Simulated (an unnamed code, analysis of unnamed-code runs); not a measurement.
# BaO (Fm-3m): Ag_Ba, q = −1, part 2 of 2

Aim: the structure, spin and electronic states of Ag_Ba in BaO (Fm-3m) with charge −1. The model is a cell of 64 host atoms with 1 Ba taken out and 1 Ag put in.

unnamed code; plane-wave PAW DFT, LDA; relaxation and single points of a defect supercell at fixed charge in a uniform background.

So far: Set-up; Relaxing the atoms, LDA.

### 3. Single point on the relaxed structure

Level of this step: plane-wave PAW DFT, LDA; single point of a charged defect supercell on the structure relaxed with LDA (unnamed code).

The relaxed structure is kept and the sampling changed to a 2×2×2 shifted mesh. This run also reports how far each state near the gap is spread.

The sampling is now a 2×2×2 shifted mesh.

qm1.point/input.yaml reads:

```yaml
crystal:
  checkpoint: "../qm1.relax_smeared.run"
  host: checkpoint
total_charge: -1
basis:
  ecutwfc: 420
  xc_grid: 2
hamiltonian:
  xc: lda
kpoints:
  mp_grid: { grid: [2, 2, 2], shift: [0.5, 0.5, 0.5] }
scf:
  occupations: { method: fermi_dirac, width: 0.01 }
  max_iter: 80
output:
  forces: true
  eigenvalues: true
  charged_corrections:
    epsilon: 4.31
    static_epsilon: 77.09
    defect_position: [0.5, 0.5, 0.5]
  eigenstates: { localisation: true }
  populations: true
  band_densities: [{ bands: [v1, v1] }, { bands: [c1, c1] }]
  write_density: true
  write_potential: true
  volumetric_format: npy
  elf: true
checkpoint:
  write: "../qm1.point.run"
  compress: false
  write_wavefunctions: false
  write_every: 100000
```

Run with:

```bash
$ dft run input.yaml --threads 4 --pin off --max-ram 14131MiB --backend cpu --events-out ev --progress --plain --runs-dir out
```

Numbers of over 12 decimals in the logs are rounded to 6 here.

The program printed:

```text
[...]
crystal.checkpoint: the structure is that of <dir>, a `relax` run, at its step 11: its result, under lda at a charge of -1 e; 64 atoms read, 0 with a starting moment; no density is read with it (checkpoint.read); crystal.structure_sha256 for this input is
[...]
Crystal: 64 atoms, lattice volume = 1283.683 Å³
Basis set: ecut = 420 eV, 25173 PW (Γ), exchange–correlation on 150×150×150 points (8 copies of the dense FFT grid, shifted against one another)
Bands: 325, of which v1, the nominal top of the filled ones, is band 261 counted from 1 (260 counted from 0)
Symmetry: 1 space group operations
[...]
k-points: 4 of 8 (time reversal used)
[...]
SCF iter   1: F=—  HF=-204467.215326 eV  |F-HF|=—  |Δ(HF+E_count)|=         —  Δρ=1.89e-2  dr2=4.86e0  ethr=1.77e-3  ⟨swp⟩=8.2  Hψ=6568  notcnv=0  defer=158
[...]
SCF iter   9: F=-204466.229934 eV  HF=-204466.229934 eV  |F-HF|=2.91e-10  |Δ(HF+E_count)|=   7.00e-8  Δρ=7.30e-7  dr2=7.59e-9  ethr=1.92e-11  ⟨swp⟩=20.5  Hψ=11389  notcnv=0
SCF 1 converged in 9 iterations: F = -204466.229934 eV  dr2 = 7.59e-9
[...]
SCF converged after 9 iterations
Free energy (F): -204466.229934 eV
[...]
Internal energy: -204466.229934 eV  (E = F + TS)
E sigma→0 (E₀):  -204466.229934 eV
Fermi energy:    10.032527 eV
[...]
--- Forces (eV/Å), atoms counted from 1 ---
  atom   1  Ba    -0.15391977    -0.03385643    -0.01305887
  atom   2  Ba    -0.20991217    -0.05285830    -0.08962133
  [... 9 atoms left out ...]
  atom  12  Ba    -0.17959157    -0.00099571    -0.03319178
  [... 6 atoms left out ...]
  atom  19  Ba    -0.21377275    -0.01320424    -0.14394798
  [... 7 atoms left out ...]
  atom  27  Ba    -0.19914704    -0.02859932    -0.04062460
  [... 3 atoms left out ...]
  atom  31  O      0.17924472    -0.05734892     0.01851307
  [... 14 atoms left out ...]
  atom  46  O      0.00782404     0.18088645    -0.08905759
  [... 6 atoms left out ...]
  atom  53  O      0.05553767     0.04456306     0.16284917
  [... 3 atoms left out ...]
  atom  57  Ag    -0.00428412    -0.03159689    -0.01636051
  [... 3 atoms left out ...]
  atom  61  O      0.05520447     0.05598931     0.03133185
  atom  62  O      0.05128963     0.11616397    -0.09457952
  atom  63  O      0.11368189    -0.09704536     0.04803154
  [... 1 atom left out ...]
  max |Σ_I F_I| component: 1.13e-5 eV/Å
--- Charged-cell corrections in eV (Makov–Payne, q = -1.000 e, ε = 4.310 of the electrons, 77.090 with the ions) ---
[...]
E_corr1          = +0.436111  (monopole, q²α_M/2εL)
  F Makov-Payne    = n/a  (the rows are of the electrons' constant alone; dft place-levels tells what screens the charge)
[...]
--- Band table (eV) ---
[...]
[... further k-points left out ...]
--- Löwdin populations: 64 sites ---
  site symbol       q [e]
     0     Ba      8.2950
     1     Ba      8.2928
  [... 9 atoms left out ...]
    11     Ba      8.2875
  [... 6 atoms left out ...]
    18     Ba      8.2853
  [... 7 atoms left out ...]
    26     Ba      8.2930
  [... 3 atoms left out ...]
    30      O      7.3206
  [... 14 atoms left out ...]
    45      O      7.3193
  [... 6 atoms left out ...]
    52      O      7.3220
  [... 3 atoms left out ...]
    56     Ag     18.5099
  [... 3 atoms left out ...]
    60      O      7.2498
    61      O      7.2545
    62      O      7.2504
  [... 1 atom left out ...]
  spilling = 0.023823 (of n_electrons = 522.000000)
--- Band densities, each state counted as filled ---
  window                                       electrons  max residual (eV)  cut levels
  bands: [v1, v1]                               2.000000             3.1e-9           0
  bands: [c1, c1]                               2.000000             1.7e-4           0
```

Run time: 2.4 min. Hardware: 4 threads of Arm Neoverse V2, shared host; peak memory 6.8 GiB.

In the SCF lines HF is the Harris–Foulkes energy and dr2 the Hartree energy of the density residual, in eV; the loop may stop once dr2 is under the threshold and the program's other checks hold. Hψ counts applications of the Hamiltonian.

Under LDA at a 2×2×2 shifted mesh the largest force component on this structure is 0.21 eV/Å, so it isn't at rest in these settings.

From eigenstates.tsv, first k-point; energies on the run's zero. The participation number counts the atoms that a state is spread over, of 64; bands count from 0.

```csv
spin,band,energy (eV),occupation,participation,largest share on,share
both,255,8.470,2.00,32.6,O55,0.06
both,256,8.525,2.00,35.2,O39,0.05
both,257,8.550,2.00,25.7,O37,0.09
both,258,8.600,2.00,36.7,Ag57,0.06
both,259,8.641,2.00,14.8,Ag57,0.15
both,260,8.725,2.00,7.3,Ag57,0.24
both,261,11.313,0.00,59.1,Ba19,0.02
both,262,11.460,0.00,59.3,Ba1,0.02
both,263,11.630,0.00,56.9,Ag57,0.05
both,264,11.694,0.00,11.6,Ag57,0.25
both,265,11.777,0.00,56.1,Ag57,0.03
```

Under LDA at the first k-point of a 2×2×2 shifted mesh, the highest filled state is spread over 7 of 64 atoms, and the lowest empty one, 2.59 eV above it, is spread over 59 of 64 atoms.

Valence electrons by atom (Löwdin), nearest atoms first, with the excess over far atoms of the same element, which can also hold differences between inequivalent host sites (the log counts sites from 0):

```csv
atom,distance from the centre (Å),electrons,excess
Ag57,0.86,18.510,-
O62,2.61,7.254,-0.064
O63,2.65,7.250,-0.068
O61,2.68,7.250,-0.069
O53,3.03,7.322,0.003
O31,3.04,7.321,0.002
O46,3.12,7.319,0.001
Ba12,3.62,8.287,-0.005
```

Smooth density of the highest filled band in the ac plane at fractional y = 0.500, through the centre, with atoms of Ba and O within 0.45 Å of it.

Ten steps, logarithmic in the rise over the least value, from '0' (0.00 Å⁻³) to '9' (0.40 Å⁻³), each cell a mean:
```
0000000000000000000000110000000
0000000000000001000000110000000
0000000000000000000000000000000
0000000000000001221000000000000
0100000000000024532100000000000
3210000000001367742000000000023
2100000000001479720000000000012
0000000000000245411000000000000
0000000000000001112210000000000
0000000000000134566310012210000
0100011111000134797311255420011
0110245553100010464114698520011
0110256553100000122025777420010
0100122121000000010013421100000
0000000000000000000001100000000
0000000000000000000000000000000
0000000000000012100000000000000
1000000000000034310000000000000
0000000000000025300000000000001
0000000000000135410000000000000
0000000000000011100000000000000
0000000000000000000000000000000
0000000000000011100000010000000
0000000000000000000000131000000
```
Columns run along a (10.9 Å), rows up along c (10.9 Å). Atoms in or near the plane, at fractional coordinates: Ba at (0.01, 0.00), Ba at (0.27, 0.26), O at (0.98, 0.25), O at (0.24, 0.98), Ba at (0.00, 0.50), Ba at (0.26, 0.74), O at (0.99, 0.75), O at (0.22, 0.49), Ba at (0.51, 0.99), Ba at (0.74, 0.26), O at (0.49, 0.22), O at (0.74, 0.98), Ba at (0.76, 0.75), O at (0.50, 0.75) and more.

Smooth density of the lowest empty band in the ac plane at fractional y = 0.500, through the centre, with atoms of Ba and O within 0.45 Å of it.

Values in units of 1e-3 Å⁻³, 13 rows by 16 columns, each cell a mean:
```
0.8 0.2 0.1 1.7 2.1 0.3 0.3 0.8 0.6 0.2 0.1 1.1 2.2 0.4 0.4 1.0
0.5 0.2 0.1 0.2 0.8 0.7 0.4 0.3 0.3 0.3 0.2 0.2 0.8 0.6 0.4 0.6
1.2 0.1 0.3 0.5 0.9 0.9 0.2 0.4 0.7 0.2 0.3 0.5 0.8 0.6 0.2 1.7
3.0 0.4 0.2 0.6 0.8 0.4 0.1 1.1 1.9 0.3 0.2 0.5 0.6 0.2 0.1 1.4
0.9 0.6 0.4 0.4 0.5 0.5 0.6 0.4 0.5 0.5 0.4 0.3 0.4 0.4 0.3 0.4
0.9 0.5 0.4 0.9 0.4 0.6 1.6 2.5 2.6 2.2 0.3 0.3 0.9 0.6 0.5 0.6
0.8 0.3 1.2 6.1 3.5 0.3 1.7 3.9 4.0 1.7 0.3 3.7 2.7 0.4 0.3 0.9
0.5 0.2 0.2 1.8 1.6 0.3 1.0 2.1 2.5 1.7 0.4 0.7 0.7 0.3 0.5 0.9
0.4 0.2 0.2 0.4 0.9 0.5 0.3 0.4 0.5 0.6 0.5 0.3 1.0 0.5 0.4 0.7
1.0 0.1 0.2 0.7 1.0 0.6 0.3 3.3 2.7 0.1 0.2 0.6 0.8 0.3 0.2 2.4
1.3 0.4 0.3 0.6 0.8 0.3 0.2 2.2 2.9 0.2 0.3 0.6 0.6 0.3 0.1 1.2
0.7 0.6 0.3 0.4 0.5 0.4 0.4 0.6 0.6 0.4 0.2 0.4 0.5 0.3 0.3 0.3
0.9 0.5 0.2 1.8 1.5 0.2 0.4 0.6 0.9 0.7 0.2 2.1 1.3 0.1 0.2 0.7
```
Columns run along a (10.9 Å), rows up along c (10.9 Å). Atoms in or near the plane, at fractional coordinates: Ba at (0.01, 0.00), Ba at (0.27, 0.26), O at (0.98, 0.25), O at (0.24, 0.98), Ba at (0.00, 0.50), Ba at (0.26, 0.74), O at (0.99, 0.75), O at (0.22, 0.49), Ba at (0.51, 0.99), Ba at (0.74, 0.26), O at (0.49, 0.22), O at (0.74, 0.98), Ba at (0.76, 0.75), O at (0.50, 0.75) and more.

Valence density in the ac plane at fractional y = 0.500, through the centre, with atoms of Ba and O within 0.45 Å of it. It is the smooth field of the valence electrons, not physical close to the nuclei.

Values in units of 1e0 e/Å³, 13 rows by 16 columns, each cell a mean:
```
1.1 0.7 0.4 2.9 3.0 0.3 0.4 1.1 1.1 0.8 0.3 2.5 2.7 0.3 0.3 1.0
0.3 0.1 0.1 0.3 0.4 0.1 0.1 0.3 0.4 0.2 0.1 0.3 0.4 0.2 0.1 0.3
2.0 0.3 0.2 0.9 1.1 0.7 0.2 1.4 2.0 0.3 0.3 1.0 1.1 0.7 0.3 1.8
2.6 0.3 0.4 1.2 0.8 1.0 0.4 2.6 3.6 0.5 0.4 1.2 0.9 0.9 0.4 2.5
0.3 0.1 0.1 0.5 0.8 0.4 0.1 0.3 0.7 0.4 0.2 0.4 0.6 0.2 0.1 0.3
1.0 0.4 0.3 0.8 0.4 0.1 0.1 0.7 5.6 4.0 0.4 0.7 0.8 0.2 0.3 1.0
0.9 0.8 1.0 4.9 2.1 0.1 0.0 0.3 2.3 1.7 0.4 3.4 3.8 0.4 0.6 1.1
0.8 0.3 0.3 1.1 0.6 0.1 0.0 0.0 0.1 0.1 0.1 0.7 0.7 0.2 0.2 0.7
0.4 0.1 0.1 0.6 0.9 0.5 0.1 0.1 0.1 0.1 0.2 0.8 0.8 0.3 0.2 0.5
2.6 0.2 0.3 1.2 0.7 1.1 0.4 2.2 2.5 0.3 0.6 1.0 0.9 0.8 0.6 4.0
0.9 0.1 0.1 0.7 1.0 0.6 0.3 2.2 2.5 0.3 0.3 0.9 1.0 0.4 0.3 1.3
0.6 0.2 0.1 0.1 0.2 0.1 0.1 0.4 0.5 0.2 0.1 0.2 0.2 0.1 0.1 0.4
0.9 0.9 0.3 1.5 1.5 0.2 0.4 1.1 1.0 0.8 0.3 1.8 1.9 0.3 0.4 1.2
```
Columns run along a (10.9 Å), rows up along c (10.9 Å). Atoms in or near the plane, at fractional coordinates: Ba at (0.01, 0.00), Ba at (0.27, 0.26), O at (0.98, 0.25), O at (0.24, 0.98), Ba at (0.00, 0.50), Ba at (0.26, 0.74), O at (0.99, 0.75), O at (0.22, 0.49), Ba at (0.51, 0.99), Ba at (0.74, 0.26), O at (0.49, 0.22), O at (0.74, 0.98), Ba at (0.76, 0.75), O at (0.50, 0.75) and more.

### 4. Results

| Property | Result |
| --- | --- |
| charge | −1 |
| total moment | none, the run has no spin polarisation |
| energy gained in the first finished relaxation of this state as set up | 2.03 eV, from the randomly displaced start |
| largest displacement from the ideal sites | 0.86 Å |
| neighbours of Ag57 | O 2.25, O 2.26, O 2.27, Ba 3.19, Ba 3.22, Ba 3.28 Å |
| move of Ag57 off its site | 0.86 Å |
| highest filled state at the first k-point | spread over 7 of 64 atoms |
| lowest empty state at the first k-point | 2.59 eV above it, spread over 59 of 64 atoms |

In words: At charge −1 the cell relaxes by 2.03 eV from its start (a figure that depends in part on that start) in its first finished relaxation; after the last one (LDA) atoms stand up to 0.86 Å from the ideal sites; at the first k-point the highest filled state is spread over 7 of 64 atoms and the lowest empty one lies 2.59 eV above it. The energy fell by 2.033 eV from the randomly displaced start; against the sites as typed, Ag57 ends farthest off, by 0.86 Å, once the mean shift is taken out. Ag57 ends 0.86 Å from where it was put, so the defect's name tells the start alone. What this leaves open: the static dielectric constant is over ten times the electronic one, which points to a soft mode and may be far too large; LDA makes the gap too small and tends to spread out bound carriers; spin–orbit coupling, which can matter with heavy atoms, is left out; force components of up to 0.21 eV/Å remain in a run at the final settings.

[Logs are printed without paths, hosts, clocks, repeated set-up lines and the standing remarks that a program may print on its own settings, such as how far it seeks lower states.]

[Hosts, paths, dates, database ids (printed as entryN), source tags and the programs' standing remarks are cut or masked in the printed files.]

[A defect's name tells the site on which it was built; relaxed atoms can leave that site.]

[For some hosts the program warned that the k-mesh of the response run may be too coarse for force constants and the static dielectric constant; such warnings are not shown here.]
